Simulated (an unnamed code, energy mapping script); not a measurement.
# MnBr2 in the CdI2 structure: exchange couplings from total energies

Aim: the exchange couplings of MnBr2 in the CdI2 structure from the energies of a few collinear orders, and the ordering temperature that they give.

Main program and level: unnamed code; PBE with U = 8 eV on Mn d, ortho-atomic projectors; plane waves, U on orthogonalised atomic orbitals unless named otherwise, collinear spin, no spin–orbit coupling.

### Step 1. Starting point

The structure is trigonal, space group P-3m1 (No. 164). The conventional cell has a = 3.810 Å, b = 3.810 Å, c = 6.023 Å, α = 90.00°, β = 90.00°, γ = 120.00°. Mn has 6 Br at 2.67 Å nearest. Nearest to Br lie 3 Mn at 2.67 Å. CdI2 prototype, lattice guessed from radii. Farther neighbours and most contacts between anions are not listed.

This cell was built for the study (CdI2 prototype, lattice guessed from radii), not taken from an experiment; the compound need not form in this structure.

The cell was relaxed beforehand in the unnamed code under PBEsol with U = 4 eV on Mn d, ortho-atomic projectors, D3(BJ) dispersion, from parallel moments.

The U corrects the self-interaction that lets semilocal functionals spread d and f electrons too far. Its value here is typed, not computed.

### Step 2. One set of occupation matrices for all orders

A corrected shell can settle in several orbital fillings. One parallel run, with an occupation width a fifth wider than the orders use, therefore is to supply the occupation matrices. All orders start from them.

input.yaml reads:

```yaml
crystal:
  lattice:
    - [3.809967269, 2.8384e-05, 0.0]
    - [-1.905008216, 3.299514251, 0.0]
    - [0.0, 0.0, 6.022837285]
  atoms:
    - { symbol: Mn, position: [0.0, 0.0, 0.0], spin: 4.5 }
    - { symbol: Br, position: [0.333333333, 0.666666667, 0.252410222] }
    - { symbol: Br, position: [0.666666667, 0.333333333, 0.747589778] }
magnetization:
  spin_polarized: true
kpoints:
  mp_grid: { grid: [7, 7, 4] }
hamiltonian:
  xc: pbe
  hubbard:
    sites: [{ species: Mn, l: d, u_eff: 8.0 }]
    projectors: ortho-atomic
scf:
  occupations: { method: fermi_dirac, width: 0.06 }
output:
  eigenvalues: true
```

Command:

```console
dft run input.yaml --threads 4 --pin off --max-ram 8192MiB --backend cpu --events-out ev --progress --plain --runs-dir out
```

Numbers of over 12 decimals in the logs are rounded to 6 here.

The log of the run:

```text
Engine: dft, aarch64-unknown-linux-gnu
Pseudopotentials: kind: paw
Pseudopotential: Mn, paw, valence charge 15, recommended cutoff 420 eV (normal), Mn.paw
Pseudopotential: Br, paw, valence charge 7, recommended cutoff 420 eV (normal), Br.paw
Functional definition: PBE
  parameter kappa = 0.804
  parameter beta = 0.066725
  exchange = pbe_x(kappa = kappa, mu = beta*pi^2/3)
  correlation = pbe_c(beta = beta)
Crystal: 3 atoms, lattice volume = 75.714 Å³
Basis set: ecut = 420 eV, 1461 PW (Γ)
Bands: 21, of which v1, the nominal top of the filled ones, is band 15 counted from 1 (14 counted from 0)
Symmetry: 12 space group operations
Space group: P-3m1 (ITA 164), of the structure as read, at distance tolerance 4.2e-5 Å
Magnetic group: BNS 164.85 (UNI 1315), of the structure as read, at distance tolerance 4.2e-5 Å
k-points: 28 of 196
Non-local potential: Mn, projectors of the file, l = 0: 3, l = 1: 2, l = 2: 3, l = 3: 1
Non-local potential: Br, projectors of the file, l = 0: 2, l = 1: 2, l = 2: 2
PAW form: soft (Blöchl's): semilocal exchange-correlation on the pseudo side does not see the compensation charge
PAW one-centre angular grid: Mn, 590 points (default); XC on 64 Gauss nodes
PAW one-centre angular grid: Br, 110 points (default); XC on 64 Gauss nodes
Initial density: superposition of atomic densities (chi_scale 0.1, normalization cell, long waves kept (reshape's long-wave potential 0.15 eV rms))
Starting moments: Σ|m| = 4.5 μB on 1 of 3 sites
Initial wavefunctions: pseudopotential atomic-orbital guess
Functional: x = pbe(κ = 0.804, μ = 0.219515), c = pbe(β = 0.066725)
SCF iter   1: F=—  HF=-9469.015863 eV  |F-HF|=—  |Δ(HF+E_count)|=         —  Δρ=6.86e-2 (↑6.86e-2 ↓5.89e-2)  dr2=1.74e1  dr2_m=1.06e-1  M=4.984 μB ∫|m|=4.986 μB  β_m=1.00  ethr=3.10e-3  ⟨swp⟩=6.1  Hψ=5725  notcnv=0
preconditioner: auto → Resta (q_TF=auto, 2.325 Å⁻¹)  ε∞=4.2  [insulator: Δε(μ)=0.246 eV  Ē_g=10.855 eV  σ=0.060 eV  W_gap=0.60  n_scr=22 (ndim 8)  ℏωp=19.6 eV  f_vac=0.016  D(μ)=0.33/eV (n_scr^D=0)  ε∞_Penn≈4.2]
spin=Collinear: Resta preconditioning applied to the charge; magnetization (m = ρ↑ − ρ↓) channel mixes plain (no charge-response kernel on spin).
SCF iter   2: F=—  HF=-9466.498830 eV  |F-HF|=—  |Δ(HF+E_count)|=    2.52e0  Δρ=3.44e-2 (↑3.44e-2 ↓1.38e-2)  dr2=1.46e0  dr2_m=3.37e-1  M=5.000 μB ∫|m|=5.001 μB  β_m=1.00  ethr=3.10e-3  ⟨swp⟩=3.2  Hψ=3126  notcnv=0
SCF iter   3: F=—  HF=-9466.208076 eV  |F-HF|=—  |Δ(HF+E_count)|=   2.91e-1  Δρ=8.96e-3 (↑8.96e-3 ↓5.56e-3)  dr2=2.45e-1  dr2_m=1.02e-2  M=5.000 μB ∫|m|=5.002 μB  β_m=1.00  ethr=3.10e-3  ⟨swp⟩=2.9  Hψ=2155  notcnv=0
[...]
SCF iter   8: F=—  HF=-9466.380571 eV  |F-HF|=—  |Δ(HF+E_count)|=   1.78e-4  Δρ=4.17e-5 (↑4.14e-5 ↓4.17e-5)  dr2=8.74e-6  dr2_m=8.59e-8  M=5.000 μB ∫|m|=5.007 μB  β_m=0.91  ethr=3.23e-7  ⟨swp⟩=2.0  Hψ=1677  notcnv=0  defer=30
SCF iter   9: F=—  HF=-9466.380592 eV  |F-HF|=—  |Δ(HF+E_count)|=   2.08e-5  Δρ=1.29e-5 (↑1.22e-5 ↓1.29e-5)  dr2=9.06e-7  dr2_m=2.80e-9  M=5.000 μB ∫|m|=5.007 μB  β_m=0.95  ethr=3.01e-8  ⟨swp⟩=2.0  Hψ=1679  notcnv=0  defer=30
iter 10 met the thresholds in force, and the SCF goes on: an eigenvalue changes by 0.10 meV, over its tolerance of 0.07 meV (output.eigenvalues, Limitations)
SCF iter  10: F=-9466.380594 eV  HF=-9466.380594 eV  |F-HF|=9.74e-8  |Δ(HF+E_count)|=   2.52e-6  Δρ=6.12e-6 (↑6.12e-6 ↓2.84e-6)  dr2=4.94e-8  dr2_m=3.64e-9  M=5.000 μB ∫|m|=5.007 μB  β_m=0.98  ethr=3.45e-10  ⟨swp⟩=4.5  Hψ=5049  notcnv=0
SCF iter  11: F=-9466.380594 eV  HF=-9466.380594 eV  |F-HF|=2.50e-9  |Δ(HF+E_count)|=   1.18e-7  Δρ=9.48e-7 (↑9.48e-7 ↓6.49e-7)  dr2=2.01e-9  dr2_m=1.32e-10  M=5.000 μB ∫|m|=5.007 μB  ethr=1.70e-10  ⟨swp⟩=1.2  Hψ=3277  notcnv=0
SCF 1 converged in 11 iterations: F = -9466.380594 eV  dr2 = 2.01e-9
[...]
SCF converged after 11 iterations
an eigenvalue changed by more than its tolerance at an iteration that met the thresholds in force, so the SCF went on 1 time: the last check found none over its tolerance
Magnetization: 5.0000 μB (17.0000 up, 12.0000 down)
Absolute magnetization: 5.0070 μB (∫|ρ↑−ρ↓|, with the PAW one-centre terms)
Spin contamination: 0.0104 ħ² per cell (⟨S²⟩ above its minimum at these occupations)
Per-site moments (μB) at R_I (Å): [(4.627089, 1.102981), (0.021034, 1.102981), (0.021034, 1.102981)]
Free energy (F): -9466.380594 eV
Harris-Foulkes:  -9466.380594 eV  (|F-HF|=2.50e-9)
Internal energy: -9466.380594 eV  (E = F + TS)
E sigma→0 (E₀):  -9466.380594 eV
Fermi energy:    6.815555 eV
--- Per-component energies (eV) ---
  E_band       = -411.517639
  E_kinetic    = 564.454111
  E_local      = -3493.676812  (includes V_loc(G=0)·N_el)
  E_nonlocal   = 395.253724
  E_hartree    = 1411.273105
  E_xc         = -639.682382
  E_vxc        = -348.559132  (∫ρ·V_xc dr)
  E_hubbard    = 0.740517  (on-site DFT+U / exact-exchange correction)
  E_vhub       = -19.246293  (the Hubbard potential's part of the band-sum identity)
  E_paw        = -5800.648054  (= ΣΔE_a)
  E_vpaw       = -332.288404  (= ΣTr[D̂ρ^β])
  E_aug_tail   = -0.000010  (compensation charges beyond the density's cutoff)
  E_ewald      = -1904.094791
  E_smearing   = -0.000000  (= −TS)
  E_closure    = 0.000000  (closes the sum)
  Σ components = -9466.380594   (vs F -9466.380594, Δ=0.00e0)
--- Band table (eV; the first three rows and the last of 56) ---
  k-point 0 ↑: bands = [... 11 lower, 1.1855, 4.3212, 4.3212, 4.6189, 4.7728, 4.7728, 8.5145, 10.2079, ... 2 higher]
  k-point 1 ↑: bands = [... 11 lower, 1.4894, 3.8636, 4.2326, 4.2326, 4.8784, 4.8784, 9.2462, 10.2940, ... 2 higher]
  k-point 2 ↑: bands = [... 11 lower, 2.0946, 2.9099, 4.1664, 4.1664, 4.9619, 4.9619, 10.0471, 10.2782, ... 2 higher]
  k-point 27 ↓: bands = [... 11 lower, 3.8762, 10.7086, 10.7153, 10.8628, 11.1053, 11.1102, 11.9064, 12.5286, ... 2 higher]
Occupation matrices written to <dir>
```

Elapsed: 1.9 s, on 4 threads of Arm Neoverse V2, shared host; peak memory 0.39 GiB; 6.6 s of CPU time.

The column dr2 measures how far the density is from self-consistency, as an energy; F and HF (Harris–Foulkes) agree once it is small.

This step gave:

- final state: ferromagnetic
- electrons in the corrected shells: 5.182 e
- largest moment: 4.627 μB

### Step 3. Run 1 (parallel; cell A, 6 atoms)

The parallel order is the zero of energy for this cell and mesh.

input.yaml reads:

```yaml
crystal:
  lattice:
    - [-3.809967269, -2.8384e-05, 0.0]
    - [-4.9163e-05, 6.599056886, 0.0]
    - [1.905008216, -3.299514251, -6.022837285]
  atoms:
    - { symbol: Mn, position: [0.0, 0.0, 0.0], spin: 4.5 }
    - { symbol: Mn, position: [0.5, 0.5, 0.0], spin: 4.5 }
    - { symbol: Br, position: [0.873794889, 0.207128222, 0.747589778] }
    - { symbol: Br, position: [0.373794889, 0.707128222, 0.747589778] }
    - { symbol: Br, position: [0.12620511, 0.792871778, 0.252410222] }
    - { symbol: Br, position: [0.626205111, 0.292871778, 0.252410222] }
magnetization:
  spin_polarized: true
kpoints:
  mp_grid: { grid: [6, 4, 6] }
hamiltonian:
  xc: pbe
  hubbard:
    sites:
      - { species: Mn, l: d, u_eff: 8.0 }
      - { site: 0, l: d, u_eff: 8.0, starting_ns: [{ spin: up, occupation_matrix: mn1_major }, { spin: down, occupation_matrix: mn1_minor }] }
      - { site: 1, l: d, u_eff: 8.0, starting_ns: [{ spin: up, occupation_matrix: mn1_major }, { spin: down, occupation_matrix: mn1_minor }] }
    projectors: ortho-atomic
    occupation_matrices:
      mn1_major:
        matrix:
          - [0.999, 0.0, 0.0, 0.0, 0.0]
          - [0.0, 0.998, 0.0, 0.0, -0.001]
          - [0.0, 0.0, 0.998, -0.001, 0.0]
          - [0.0, 0.0, -0.001, 0.999, 0.0]
          - [0.0, -0.001, 0.0, 0.0, 0.999]
      mn1_minor:
        matrix:
          - [0.013, 0.0, 0.0, 0.0, 0.0]
          - [0.0, 0.053, 0.0, 0.0, 0.029]
          - [0.0, 0.0, 0.053, 0.029, 0.0]
          - [0.0, 0.0, 0.029, 0.035, 0.0]
          - [0.0, 0.029, 0.0, 0.0, 0.035]
scf:
  occupations: { method: fermi_dirac, width: 0.05 }
output:
  eigenvalues: true
```

The log of the run:

```text
Warning: crystal.symmetry: narrowed to the stabiliser of the occupation matrices — unitary ops 8 → 4; lowered by the specified shells (site 0, l: d), (site 1, l: d); largest admitted image defect 4.4e-16, smallest excluded 1.3e-6 — at a rounding scale rather than a splitting's, so precision (not physics) most likely lowered the group: (i) a fixed point transcribed at too few decimals — re-emit the block at full precision (to 7 decimals or more, rounded to nearest) from a symmetrised source (a converged report's `n_mat` / `n_mat_spinor`) (of a frozen-density pass: in the run whose state it reads); [rest of the remark cut]
[...]
Crystal: 6 atoms, lattice volume = 151.427 Å³
Basis set: ecut = 420 eV, 2945 PW (Γ)
Bands: 41, of which v1, the nominal top of the filled ones, is band 29 counted from 1 (28 counted from 0)
Symmetry: 4 space group operations
k-points: 76 of 144
[...]
Starting moments: Σ|m| = 9 μB on 2 of 6 sites
[...]
SCF iter   1: F=—  HF=-18938.278360 eV  |F-HF|=—  |Δ(HF+E_count)|=         —  Δρ=6.82e-2 (↑6.82e-2 ↓6.06e-2)  dr2=3.51e1  dr2_m=2.16e-1  M=9.999 μB ∫|m|=10.003 μB  β_m=1.00  ethr=3.10e-3  ⟨swp⟩=9.8  Hψ=30619  notcnv=0  defer=3
[...]
SCF iter  11: F=-18932.761154 eV  HF=-18932.761154 eV  |F-HF|=8.54e-9  |Δ(HF+E_count)|=   2.17e-7  Δρ=8.61e-7 (↑8.61e-7 ↓7.40e-7)  dr2=5.29e-9  dr2_m=1.42e-10  M=10.000 μB ∫|m|=10.014 μB  ethr=1.43e-10  ⟨swp⟩=1.9  Hψ=17696  notcnv=0
SCF 1 converged in 11 iterations: F = -18932.761154 eV  dr2 = 5.29e-9
[...]
SCF converged after 11 iterations
[...]
Magnetization: 10.0000 μB (34.0000 up, 24.0000 down)
Absolute magnetization: 10.0140 μB (∫|ρ↑−ρ↓|, with the PAW one-centre terms)
[...]
Per-site moments (μB) at R_I (Å): [(4.627089, 1.102981), (4.627089, 1.102981), (0.021037, 1.102981), (0.021037, 1.102981), (0.021037, 1.102981), (0.021037, 1.102981)]
Free energy (F): -18932.761154 eV
[...]
Internal energy: -18932.761154 eV  (E = F + TS)
E sigma→0 (E₀):  -18932.761154 eV
Fermi energy:    6.799875 eV
[...]
--- Specified on-site occupations, and those of the state reported ---
  electrons in the specified blocks: 10.3640 specified, 10.3637 found
  site 1 (l=d) ↑: largest change of an orbital's occupation 0.0006; electrons 4.9930 specified, 4.9926 found; spectral distance 0.0009
[...]
site 1 (l=d) ↓: largest change of an orbital's occupation 0.0003; electrons 0.1890 specified, 0.1893 found; spectral distance 0.0004
[...]
--- Band table (eV; the first three rows and the last of 152) ---
  k-point 0 ↑: bands = [... 25 lower, 3.2617, 3.4487, 4.3212, 4.3212, 4.4714, 4.4932, 4.6189, 4.7728, ... 8 higher]
  k-point 1 ↑: bands = [... 25 lower, 3.1792, 3.1824, 4.2389, 4.2728, 4.2728, 4.5180, 4.5804, 4.8297, ... 8 higher]
  k-point 2 ↑: bands = [... 25 lower, 2.7198, 3.0513, 3.4576, 4.1977, 4.1977, 4.4075, 4.7728, 4.9220, ... 8 higher]
  k-point 75 ↓: bands = [... 25 lower, 9.9579, 10.4769, 10.6431, 10.8051, 10.9186, 11.0618, 11.1072, 11.2366, ... 8 higher]
Occupation matrices written to <dir>
```

It took 20 s on 4 threads; peak memory 1 GiB.

Spin moment in the sphere by atom:

```tsv
atom	spin moment in the sphere (μB)
Mn1	4.63
Mn2	4.63
Br3	0.02
Br4	0.02
Br5	0.02
Br6	0.02
```

The run ends ferromagnetic.

### Step 4. Compensated +− start in cell A (6 atoms)

This order reverses 4 of the 6 neighbours at 3.81 Å, 2 of the 2 neighbours at 6.02 Å and 4 of the 6 neighbours at 6.60 Å, counted for an average magnetic atom.

Edit input.yaml of step 3 so:

```diff
@@ -7,3 +7,3 @@
     - { symbol: Mn, position: [0.0, 0.0, 0.0], spin: 4.5 }
-    - { symbol: Mn, position: [0.5, 0.5, 0.0], spin: 4.5 }
+    - { symbol: Mn, position: [0.5, 0.5, 0.0], spin: -4.5 }
     - { symbol: Br, position: [0.873794889, 0.207128222, 0.747589778] }
@@ -22,3 +22,3 @@
       - { site: 0, l: d, u_eff: 8.0, starting_ns: [{ spin: up, occupation_matrix: mn1_major }, { spin: down, occupation_matrix: mn1_minor }] }
-      - { site: 1, l: d, u_eff: 8.0, starting_ns: [{ spin: up, occupation_matrix: mn1_major }, { spin: down, occupation_matrix: mn1_minor }] }
+      - { site: 1, l: d, u_eff: 8.0, starting_ns: [{ spin: up, occupation_matrix: mn1_minor }, { spin: down, occupation_matrix: mn1_major }] }
     projectors: ortho-atomic
```

The log of the run:

```text
[...]
Crystal: 6 atoms, lattice volume = 151.427 Å³
Basis set: ecut = 420 eV, 2945 PW (Γ)
Bands: 41, of which v1, the nominal top of the filled ones, is band 29 counted from 1 (28 counted from 0)
Symmetry: 2 space group operations
k-points: 76 of 144
[...]
Starting moments: Σ|m| = 9 μB on 2 of 6 sites
[...]
the translation (0.5, 0.5, 0) carries every atom to within crystal.symmetry.tolerance of an atom of its element with the starting moment reversed, but both spin channels are solved: the dense FFT box has an odd point count along it
SCF iter   1: F=—  HF=-18938.358836 eV  |F-HF|=—  |Δ(HF+E_count)|=         —  Δρ=6.60e-2 (↑6.60e-2 ↓6.60e-2)  dr2=3.74e1  dr2_m=1.40e-1  M=0.000 μB ∫|m|=9.064 μB  β_m=1.00  ethr=3.10e-3  ⟨swp⟩=8.5  Hψ=29692  notcnv=0  defer=55
[...]
SCF iter  10: F=-18932.758202 eV  HF=-18932.758202 eV  |F-HF|=9.28e-8  |Δ(HF+E_count)|=   2.15e-6  Δρ=6.70e-6 (↑3.04e-6 ↓6.70e-6)  dr2=9.55e-8  dr2_m=9.83e-9  M=0.000 μB ∫|m|=9.934 μB  ethr=1.72e-10  ⟨swp⟩=12.2  Hψ=29640  notcnv=0
SCF 1 converged in 10 iterations: F = -18932.758202 eV  dr2 = 9.55e-8
[...]
SCF converged after 10 iterations
Magnetization: 0.0000 μB (29.0000 up, 29.0000 down)
Absolute magnetization: 9.9354 μB (∫|ρ↑−ρ↓|, with the PAW one-centre terms)
[...]
Per-site moments (μB) at R_I (Å): [(4.621243, 1.102981), (-4.621248, 1.102981), (-0.00596493, 1.102981), (0.00597275, 1.102981), (-0.00596493, 1.102981), (0.00597275, 1.102981)]
Free energy (F): -18932.758202 eV
[...]
Internal energy: -18932.758202 eV  (E = F + TS)
E sigma→0 (E₀):  -18932.758202 eV
Fermi energy:    6.838462 eV
[...]
--- Specified on-site occupations, and those of the state reported ---
  electrons in the specified blocks: 10.3640 specified, 10.3653 found
[...]
--- Band table (eV; the first three rows and the last of 152) ---
  k-point 0 ↑: bands = [... 25 lower, 4.3516, 4.5642, 4.6360, 4.6410, 8.6987, 9.9785, 10.3877, 10.4227, ... 8 higher]
  k-point 1 ↑: bands = [... 25 lower, 4.3061, 4.3066, 4.6431, 4.6819, 8.9853, 9.9693, 10.2987, 10.4539, ... 8 higher]
  k-point 2 ↑: bands = [... 25 lower, 4.2284, 4.2336, 4.7058, 4.7739, 9.4612, 10.0155, 10.4591, 10.5520, ... 8 higher]
  k-point 75 ↓: bands = [... 25 lower, 3.5741, 3.7056, 4.3169, 4.6781, 9.3577, 10.3642, 10.5891, 10.7206, ... 8 higher]
Occupation matrices written to <dir>
```

It took 15 s on 4 threads; peak memory 1 GiB.

Spin moment in the sphere by atom:

```tsv
atom	spin moment in the sphere (μB)
Mn1	4.62
Mn2	-4.62
Br3	-0.01
Br4	0.01
Br5	-0.01
Br6	0.01
```

The run ends antiferromagnetic, 1.48 meV a magnetic atom above the parallel order of its cell.

### Step 5. Parallel start in cell B (6 atoms)

A new cell needs its own zero of energy.

This run holds the same structure in another cell (b 6.599 → 6.023 Å, c 7.127 → 6.599 Å, α 117.6 → 90.0°, β 105.5 → 90.0°).

input.yaml reads:

```yaml
crystal:
  lattice:
    - [-3.809967269, -2.8384e-05, 0.0]
    - [0.0, 0.0, -6.022837285]
    - [4.9163e-05, -6.599056886, 0.0]
  atoms:
    - { symbol: Mn, position: [0.5, 0.0, 0.5], spin: 4.5 }
    - { symbol: Mn, position: [0.0, 0.0, 0.0], spin: 4.5 }
    - { symbol: Br, position: [0.500000001, 0.747589778, 0.166666666] }
    - { symbol: Br, position: [0.0, 0.747589778, 0.666666666] }
    - { symbol: Br, position: [0.0, 0.252410222, 0.333333334] }
    - { symbol: Br, position: [0.499999999, 0.252410222, 0.833333334] }
magnetization:
  spin_polarized: true
kpoints:
  mp_grid: { grid: [6, 4, 4] }
hamiltonian:
  xc: pbe
  hubbard:
    sites:
      - { species: Mn, l: d, u_eff: 8.0 }
      - { site: 0, l: d, u_eff: 8.0, starting_ns: [{ spin: up, occupation_matrix: mn1_major }, { spin: down, occupation_matrix: mn1_minor }] }
      - { site: 1, l: d, u_eff: 8.0, starting_ns: [{ spin: up, occupation_matrix: mn1_major }, { spin: down, occupation_matrix: mn1_minor }] }
    projectors: ortho-atomic
    occupation_matrices:
      mn1_major:
        matrix:
          - [0.999, 0.0, 0.0, 0.0, 0.0]
          - [0.0, 0.998, 0.0, 0.0, -0.001]
          - [0.0, 0.0, 0.998, -0.001, 0.0]
          - [0.0, 0.0, -0.001, 0.999, 0.0]
          - [0.0, -0.001, 0.0, 0.0, 0.999]
      mn1_minor:
        matrix:
          - [0.013, 0.0, 0.0, 0.0, 0.0]
          - [0.0, 0.053, 0.0, 0.0, 0.029]
          - [0.0, 0.0, 0.053, 0.029, 0.0]
          - [0.0, 0.0, 0.029, 0.035, 0.0]
          - [0.0, 0.029, 0.0, 0.0, 0.035]
scf:
  occupations: { method: fermi_dirac, width: 0.05 }
output:
  eigenvalues: true
```

The log of the run:

```text
[...]
Crystal: 6 atoms, lattice volume = 151.427 Å³
Basis set: ecut = 420 eV, 2931 PW (Γ)
Bands: 41, of which v1, the nominal top of the filled ones, is band 29 counted from 1 (28 counted from 0)
Symmetry: 4 space group operations
k-points: 52 of 96
[...]
Starting moments: Σ|m| = 9 μB on 2 of 6 sites
[...]
k-point 0 ↑: bands = [... 25 lower, 2.4954, 2.9948, 4.2992, 4.3212, 4.3212, 4.6189, 4.7728, 4.7728, ... 8 higher]
  k-point 1 ↑: bands = [... 25 lower, 2.5903, 3.1664, 3.6041, 4.0721, 4.2060, 4.4778, 4.7678, 4.8303, ... 8 higher]
  k-point 2 ↑: bands = [... 25 lower, 2.5479, 3.2761, 3.2761, 3.5930, 3.5930, 4.7030, 4.7030, 4.8664, ... 8 higher]
  k-point 51 ↓: bands = [... 25 lower, 9.9579, 10.4769, 10.4769, 10.8051, 10.8051, 11.0618, 11.0618, 11.1072, ... 8 higher]
Occupation matrices written to <dir>
[key lines of the parts left out:]
SCF converged after 11 iterations
Magnetization: 10.0000 μB (34.0000 up, 24.0000 down)
Free energy (F): -18932.761112 eV
Fermi energy:    6.790538 eV
```

Elapsed: 14 s, on 4 threads; peak memory 0.82 GiB; 54 s of CPU time.

The run ends ferromagnetic. For each magnetic atom its energy differs from the parallel run of the first cell by 0.02 meV, an error that one common reference would have brought in.

(Part 1 of 2 ends here.)

[Logs and program files are shortened in this print: banners, set-up blocks, solver, clock and traceback lines can be left out without a mark of their own.]

[Logs are printed without paths, hosts, clocks, repeated set-up lines and the standing remarks that a program may print on its own settings, such as how far it seeks lower states.]

[Hosts, paths, dates, database ids (printed as entryN), source tags and the programs' standing remarks are cut or masked in the printed files.]

[Where a cell is said to come from a database of computed structures, the database is the Materials Project.]
